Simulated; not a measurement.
# GeCl2 (model cell, started as fluorite): following an unstable mode, part 2 of 3

Aim: this structure of GeCl2 (model cell, started as fluorite) is to be tested for unstable modes, and one is followed downhill.

DFT PBEsol, scalar-relativistic, plane waves, PAW.

So far, highest frequency on the path or at a solved wavevector (cm⁻¹): step 2 (phonons on a q mesh) 234. Also lowest frequency on the path (cm⁻¹): step 2 -82.6.

The structure was built from a prototype and need not be the compound's stable phase.

**5. Energy along the mode, all amplitudes (two of the runs are shown above)**

An imaginary frequency means negative curvature, so the energy should fall and then rise again as anharmonic terms take over.

Numbers from this step:

```yaml
depth_at_the_lowest_point_sampled: 17.03 meV/atom
largest_atomic_shift_at_that_point: 0.32 Å
```

Energy from the parent against largest atomic shift:

```csv
largest atomic shift (Å),energy from the parent (meV/atom)
0.000,0
0.040,-0.451
0.080,-1.77
0.140,-5.10
0.220,-11.0
0.320,-17.0
0.450,-13.1
0.600,26.7
```

Displacement at unit largest shift by atom:

```csv
atom,x (Å),y (Å),z (Å),size
Ge1,0.00,0.00,-1.00,1.00
Ge2,0.00,0.00,1.00,1.00
Cl3,0.00,0.20,0.00,0.20
Cl4,0.00,-0.20,0.00,0.20
Cl5,0.00,0.20,0.00,0.20
Cl6,0.00,-0.20,0.00,0.20
```

The lowest of the steps tried is at 0.32 Å, 17.0 meV/atom below the parent; the bottom of the well need not coincide with a step.

**6. Relaxing from the distorted cell**

Starting from the lowest point found, all atoms and the cell are let go, so that strain and other modes of the same symmetry can join in.

input.yaml

```yaml
crystal:
  lattice:
    - [0.0, -3.2449479433, -3.2449479433]
    - [0.0, 3.2449479433, -3.2449479433]
    - [6.4898958866, 0.0, 0.0]
  atoms:
    - { symbol: Ge, position: [0.5493074166, 0.5493074166, 0.5] }
    - { symbol: Ge, position: [-0.0493074166, -0.0493074166, 0.0] }
    - { symbol: Cl, position: [-0.0098140342, 0.5098140342, 0.75] }
    - { symbol: Cl, position: [0.5098140342, -0.0098140342, 0.25] }
    - { symbol: Cl, position: [-0.0098140342, 0.5098140342, 0.25] }
    - { symbol: Cl, position: [0.5098140342, -0.0098140342, 0.75] }
kpoints:
  mp_grid: { grid: [6, 6, 4] }
hamiltonian:
  xc: pbesol
scf:
  occupations: { method: fixed }
output:
  forces: true
  stress: true
  eigenvalues: true
relax:
  adjacent_minimum: "off"
  f_tol: 0.002
  max_steps: 120
  cell: { stress_tol: 0.03 }
```

Launch:

```sh
$ dft run input.yaml --threads 4 --pin off --max-ram 7168MiB --backend cpu --events-out ev --progress --plain --runs-dir out
```

Numbers of over 12 decimals in the logs are rounded to 6 here.

Output:

```text
[...]
Crystal: 6 atoms, lattice volume = 136.673 Å³
Basis set: ecut = 420 eV, 2701 PW (Γ), exchange–correlation on 64×64×90 points (8 copies of the dense FFT grid, shifted against one another)
Bands: 34, of which v1, the nominal top of the filled ones, is band 28 counted from 1 (27 counted from 0)
Symmetry: 8 space group operations
[...]
k-points: 39 of 144
[...]
SCF iter   1: F=—  HF=-12754.204542 eV  |F-HF|=—  |Δ(HF+E_count)|=         —  Δρ=4.63e-3  dr2=4.42e-2  ethr=1.77e-3  ⟨swp⟩=4.7  Hψ=4587  notcnv=0  defer=141
[...]
SCF iter   7: F=-12754.191061 eV  HF=-12754.191061 eV  |F-HF|=1.53e-7  |Δ(HF+E_count)|=   2.51e-6  Δρ=5.02e-6  dr2=4.81e-8  ethr=1.79e-10  ⟨swp⟩=8.4  Hψ=7155  notcnv=0
SCF 1 converged in 7 iterations: F = -12754.191061 eV  dr2 = 4.81e-8
[...]
relax step   1: F+E_penalty+E_count = -12754.19106140 eV  Δ(F+E_penalty+E_count) = +0.000e0 eV  max|allowed force component| = 1.565e-1 eV/Å  Δτ_max = 0.0000 Å  P = +1.877 GPa  Ω = 136.673 Å³  (7 SCF iters, dr2 threshold 1.00e-7 eV, accepted)
Crystal: 6 atoms, lattice volume = 147.093 Å³
Basis set: ecut = 420 eV, 2865 PW (Γ), exchange–correlation on 64×64×90 points (8 copies of the dense FFT grid, shifted against one another)
[...]
iter 1 solved again at ethr=2.53e-4 eV; its pass at ethr=3.10e-3 eV (dr2=1.42e-1 eV) is discarded
[...]
SCF iter   7: F=-12754.278422 eV  HF=-12754.278421 eV  |F-HF|=3.54e-7  |Δ(HF+E_count)|=   2.55e-6  Δρ=8.76e-6  dr2=1.70e-7  ethr=1.07e-9  ⟨swp⟩=9.0  Hψ=6173  notcnv=0
SCF 2 converged in 7 iterations: F = -12754.278422 eV  dr2 = 1.70e-7
relax step   2: F+E_penalty+E_count = -12754.27842160 eV  Δ(F+E_penalty+E_count) = -8.736e-2 eV  max|allowed force component| = 3.089e-1 eV/Å  Δτ_max = 0.1372 Å  P = -0.881 GPa  Ω = 147.093 Å³  energy of the carried Pulay correction = -6.053e-4 eV  (7 SCF iters, dr2 threshold 6.00e-7 eV, accepted)
Crystal: 6 atoms, lattice volume = 150.931 Å³
Basis set: ecut = 420 eV, 2937 PW (Γ), exchange–correlation on 64×64×90 points (8 copies of the dense FFT grid, shifted against one another)
[...]
SCF iter   6: F=-12754.306938 eV  HF=-12754.306937 eV  |F-HF|=3.04e-7  |Δ(HF+E_count)|=   2.92e-6  Δρ=5.21e-6  dr2=7.71e-8  ethr=1.07e-9  ⟨swp⟩=8.3  Hψ=6184  notcnv=0
SCF 3 converged in 6 iterations: F = -12754.306938 eV  dr2 = 7.71e-8
relax step   3: F+E_penalty+E_count = -12754.30693757 eV  Δ(F+E_penalty+E_count) = -2.852e-2 eV  max|allowed force component| = 3.380e-1 eV/Å  Δτ_max = 0.0485 Å  P = -1.084 GPa  Ω = 150.931 Å³  energy of the carried Pulay correction = -8.173e-4 eV  (6 SCF iters, dr2 threshold 6.00e-7 eV, accepted)
[... from here on, the SCF cycles and remarks between the steps are left out ...]
relax step   4: F+E_penalty+E_count = -12754.34641388 eV  Δ(F+E_penalty+E_count) = -3.948e-2 eV  max|allowed force component| = 1.957e-1 eV/Å  Δτ_max = 0.0748 Å  P = -0.553 GPa  Ω = 154.087 Å³  energy of the carried Pulay correction = -9.874e-4 eV  (6 SCF iters, dr2 threshold 6.00e-7 eV, accepted)
relax step   5: F+E_penalty+E_count = -12754.35460583 eV  Δ(F+E_penalty+E_count) = -8.192e-3 eV  max|allowed force component| = 1.681e-1 eV/Å  Δτ_max = 0.1204 Å  P = +0.436 GPa  Ω = 158.325 Å³  energy of the carried Pulay correction = -1.210e-3 eV  (7 SCF iters, dr2 threshold 6.00e-7 eV, accepted)
relax step   6: F+E_penalty+E_count = -12754.35476081 eV  Δ(F+E_penalty+E_count) = -1.550e-4 eV  max|allowed force component| = 5.807e-2 eV/Å  Δτ_max = 0.0277 Å  P = -0.214 GPa  Ω = 158.376 Å³  energy of the carried Pulay correction = -1.213e-3 eV  (6 SCF iters, dr2 threshold 6.00e-7 eV, accepted)
relax step   7: F+E_penalty+E_count = -12754.36224496 eV  Δ(F+E_penalty+E_count) = -7.484e-3 eV  max|allowed force component| = 8.905e-3 eV/Å  Δτ_max = 0.0112 Å  P = -0.028 GPa  Ω = 156.838 Å³  energy of the carried Pulay correction = -1.133e-3 eV  (5 SCF iters, dr2 threshold 6.00e-7 eV, accepted)
relax step   8: F+E_penalty+E_count = -12754.36233459 eV  Δ(F+E_penalty+E_count) = -8.963e-5 eV  max|allowed force component| = 1.005e-2 eV/Å  Δτ_max = 0.0076 Å  P = +0.048 GPa  Ω = 156.141 Å³  energy of the carried Pulay correction = -1.096e-3 eV  (7 SCF iters, dr2 threshold 8.30e-9 eV, accepted)
relax step   9: F+E_penalty+E_count = -12754.36238787 eV  Δ(F+E_penalty+E_count) = -5.329e-5 eV  max|allowed force component| = 6.440e-4 eV/Å  Δτ_max = 0.0018 Å  P = +0.002 GPa  Ω = 156.210 Å³  energy of the carried Pulay correction = -1.100e-3 eV  (5 SCF iters, dr2 threshold 1.30e-8 eV, accepted)
relax step  10: F+E_penalty+E_count = -12754.36581424 eV  Δ(F+E_penalty+E_count) = -3.426e-3 eV  max|allowed force component| = 7.320e-4 eV/Å  Δτ_max = 0.0000 Å  P = +0.048 GPa  Ω = 156.210 Å³  stress off target by 9.59e-2 GPa  SCF on the basis re-selected at this cell (its energy is not comparable with the rows above)  (9 SCF iters)
relax step  11: F+E_penalty+E_count = -12754.36600030 eV  Δ(F+E_penalty+E_count) = -1.861e-4 eV  max|allowed force component| = 5.206e-3 eV/Å  Δτ_max = 0.0049 Å  P = +0.002 GPa  Ω = 157.078 Å³  energy of the carried Pulay correction = -5.109e-5 eV  (6 SCF iters, dr2 threshold 2.30e-8 eV, accepted)
relax step  12: F+E_penalty+E_count = -12754.36601130 eV  Δ(F+E_penalty+E_count) = -1.100e-5 eV  max|allowed force component| = 1.760e-3 eV/Å  Δτ_max = 0.0027 Å  P = -0.007 GPa  Ω = 157.306 Å³  energy of the carried Pulay correction = -6.506e-5 eV  (6 SCF iters, dr2 threshold 1.69e-9 eV, accepted)
[...]
SCF iter   7: F=-12754.366073 eV  HF=-12754.366073 eV  |F-HF|=1.09e-10  |Δ(HF+E_count)|=   1.18e-9  Δρ=5.69e-8  dr2=5.94e-12  ethr=1.00e-12  ⟨swp⟩=9.9  Hψ=8118  notcnv=0
SCF 13 converged in 7 iterations: F = -12754.366073 eV  dr2 = 5.94e-12
relax step  13: F+E_penalty+E_count = -12754.36607346 eV  Δ(F+E_penalty+E_count) = -6.215e-5 eV  max|allowed force component| = 1.781e-3 eV/Å  Δτ_max = 0.0000 Å  P = -0.008 GPa  Ω = 157.306 Å³  stress off target by 1.92e-2 GPa  SCF on the basis re-selected at this cell (its energy is not comparable with the rows above)  (7 SCF iters)
[...]
SCF converged after 7 iterations
Free energy (F): -12754.366073 eV
[...]
Internal energy: -12754.366073 eV  (E = F + TS)
E sigma→0 (E₀):  -12754.366073 eV
Fermi energy:    2.727560 eV
[...]
--- Forces (eV/Å), atoms counted from 1 ---
  atom   1  Ge     0.00000000    -0.00000000    -0.00178118
  atom   2  Ge     0.00000000     0.00000000     0.00178118
  atom   3  Cl     0.00000000    -0.00119229    -0.00000000
  atom   4  Cl     0.00000000     0.00119229     0.00000000
  atom   5  Cl     0.00000000    -0.00119229    -0.00000000
  atom   6  Cl     0.00000000     0.00119229     0.00000000
  max |Σ_I F_I| component: 2.15e-17 eV/Å
--- Stress (GPa, compression-positive) ---
       -0.019179       0.000000       0.000000
        0.000000       0.001186      -0.000000
        0.000000      -0.000000      -0.004899
  P = ⅓ Tr σ = -0.0076 GPa (-0.076 kbar)
--- Band table (eV; the first three rows and the last of 39) ---
  k-point 0: bands = [... 24 lower, 1.9475, 2.0656, 2.1937, 2.2896, 5.3064, 6.1843, 6.6569, 6.7520, ... 2 higher]
  k-point 1: bands = [... 24 lower, 1.8305, 1.8497, 1.8521, 2.1446, 5.6379, 6.4395, 6.5770, 6.6628, ... 2 higher]
  k-point 2: bands = [... 24 lower, 1.6279, 1.6279, 1.8981, 1.8981, 6.1784, 6.1784, 6.6538, 6.6538, ... 2 higher]
  k-point 38: bands = [... 24 lower, 1.9484, 1.9484, 2.5036, 2.5036, 6.6809, 6.6809, 7.7770, 7.7770, ... 2 higher]
--- Relaxed structure (11 steps of the walk, 11 accepted, 2 SCFs on fresh bases) ---
  F+E_penalty+E_count = -12754.36607346 eV   max|allowed force component| = 1.781e-3 eV/Å   (the final SCF, on the basis selected at the relaxed cell)
  cell:  # Å, volume = 157.3060 Å³
    - [0.0, -3.392678, -3.552357]
    - [0.0, 3.392678, -3.552357]
    - [6.526137, 0.0, 0.0]
  atoms:
    - { symbol: Ge, position: [0.596972, 0.596972, 0.5] }
    - { symbol: Ge, position: [-0.096972, -0.096972, 0] }
    - { symbol: Cl, position: [-0.013535, 0.513535, 0.75] }
    - { symbol: Cl, position: [0.513535, -0.013535, 0.25] }
    - { symbol: Cl, position: [-0.013535, 0.513535, 0.25] }
    - { symbol: Cl, position: [0.513535, -0.013535, 0.75] }
```

It took 34 s on 4 threads of Arm Neoverse V2, shared host; peak memory 0.56 GiB.

The steps of the relaxation:

```csv
step,energy less that of the first step (eV),largest force component (eV/Å),pressure (GPa),volume (Å³)
1,0.0000,0.1565,1.88,136.67
2,-0.0874,0.3089,-0.88,147.09
3,-0.1159,0.3380,-1.08,150.93
4,-0.1554,0.1957,-0.55,154.09
5,-0.1635,0.1681,0.44,158.32
6,-0.1637,0.0581,-0.21,158.38
7,-0.1712,0.0089,-0.03,156.84
8,-0.1713,0.0101,0.05,156.14
9,-0.1713,0.0006,0.00,156.21
10*,-0.1748,0.0007,0.05,156.21
11,-0.1749,0.0052,0.00,157.08
12,-0.1750,0.0018,-0.01,157.31
13*,-0.1750,0.0018,-0.01,157.31
```

Relaxation steps marked * repeat the geometry before them on a plane-wave basis chosen anew for their cell, so energy and pressure can jump there.

The run keeps the 8 symmetry operations that it works with, so distortions that break them were not tested.

```csv
"conventional cell, symmetrised",before,after,change
a (Å),6.490,6.785,+4.6 %
b (Å),6.490,7.105,+9.5 %
c (Å),6.490,6.526,+0.6 %
volume (Å³/atom),22.78,26.22,+15.1 %
```

The atoms that moved most (Å, as changes of fractional coordinates times the final cell):

```csv
atom,dx,dy,dz,length
Ge1,0.000,0.000,-0.339,0.339
Ge2,0.000,0.000,0.339,0.339
Cl6,0.000,-0.025,0.000,0.025
Cl5,0.000,0.025,0.000,0.025
Cl4,0.000,-0.025,0.000,0.025
Cl3,0.000,0.025,0.000,0.025
```

The relaxed structure:

```xyz
6
Lattice="0.0000 -3.3927 -3.5524 0.0000 3.3927 -3.5524 6.5261 0.0000 0.0000" Properties=species:S:1:pos:R:3 pbc="T T T"
Ge    3.2631    0.0000   -4.2413
Ge    0.0000    0.0000    0.6890
Cl    4.8946    1.7882   -1.7762
Cl    1.6315   -1.7882   -1.7762
Cl    1.6315    1.7882   -1.7762
Cl    4.8946   -1.7882   -1.7762
```

This step gave:

- pressure: -0.007631 GPa
- gap on the k-mesh: 2.539 eV
- volume per atom: 26.22 Å³

The distorted start has space group Cmcm; the relaxation ends in Cmcm.

**7. The new phase in its own primitive cell**

The relaxed structure is symmetrised, reduced to its primitive cell and relaxed tightly, as its phonons need.

input.yaml

```yaml
crystal:
  lattice:
    - [3.3926779538, -3.5523567381, 0.0]
    - [3.3926779538, 3.5523567381, 0.0]
    - [0.0, 0.0, 6.5261366736]
  atoms:
    - { symbol: Ge, position: [0.1530280548, 0.8469719452, 0.25] }
    - { symbol: Ge, position: [0.8469719452, 0.1530280548, 0.75] }
    - { symbol: Cl, position: [0.2364653701, 0.2364653701, 0.5] }
    - { symbol: Cl, position: [0.7635346299, 0.7635346299, 0.0] }
    - { symbol: Cl, position: [0.2364653701, 0.2364653701, 0.0] }
    - { symbol: Cl, position: [0.7635346299, 0.7635346299, 0.5] }
kpoints:
  mp_grid: { grid: [4, 4, 4] }
hamiltonian:
  xc: pbesol
scf:
  occupations: { method: fixed }
output:
  forces: true
  stress: true
  eigenvalues: true
relax:
  adjacent_minimum: "off"
  f_tol: 0.001
  max_steps: 60
  cell: { stress_tol: 0.01 }
```

Output:

```text
[...]
Crystal: 6 atoms, lattice volume = 157.306 Å³
Basis set: ecut = 420 eV, 3085 PW (Γ), exchange–correlation on 72×72×90 points (8 copies of the dense FFT grid, shifted against one another)
Bands: 34, of which v1, the nominal top of the filled ones, is band 28 counted from 1 (27 counted from 0)
Symmetry: 8 space group operations
[...]
k-points: 21 of 64
[...]
cell:  # Å, volume = 157.2715 Å³
    - [3.392520, -3.552460, 0]
    - [3.392520, 3.552460, 0]
    - [0, 0, 6.524821]
  atoms:
    - { symbol: Ge, position: [0.152974, 0.847026, 0.25] }
    - { symbol: Ge, position: [0.847026, 0.152974, 0.75] }
    - { symbol: Cl, position: [0.236525, 0.236525, 0.5] }
    - { symbol: Cl, position: [0.763475, 0.763475, 0] }
    - { symbol: Cl, position: [0.236525, 0.236525, 0] }
    - { symbol: Cl, position: [0.763475, 0.763475, 0.5] }
[key lines of the parts left out:]
SCF converged after 6 iterations
Free energy (F): -12754.366006 eV
Fermi energy:    2.730689 eV
P = ⅓ Tr σ = 0.0002 GPa (0.002 kbar)
```

Run time: 6.4 s. Hardware: 4 threads; peak memory 0.51 GiB; 24 s of CPU time.

Little changed from the start: no atom moved by 0.005 Å and no cell edge by 0.1 %.

A gap read on the k-mesh alone can miss the band edges.

This step gave:

- pressure: 1.58e-4 GPa
- gap on the k-mesh: 2.577 eV
- volume per atom: 26.21 Å³
- direct gap on mesh: 3.015 eV

The largest force component left is 0.28 meV/Å and the pressure is 0.000 GPa, within the tolerances set. The cell now holds 26.21 Å³/atom.

[end of part 2 of 3]

[Logs are printed without paths, hosts, clocks, repeated set-up lines and the standing remarks that a program may print on its own settings, such as how far it seeks lower states.]

[Hosts, paths, dates, database ids (printed as entryN), source tags and the programs' standing remarks are cut or masked in the printed files.]
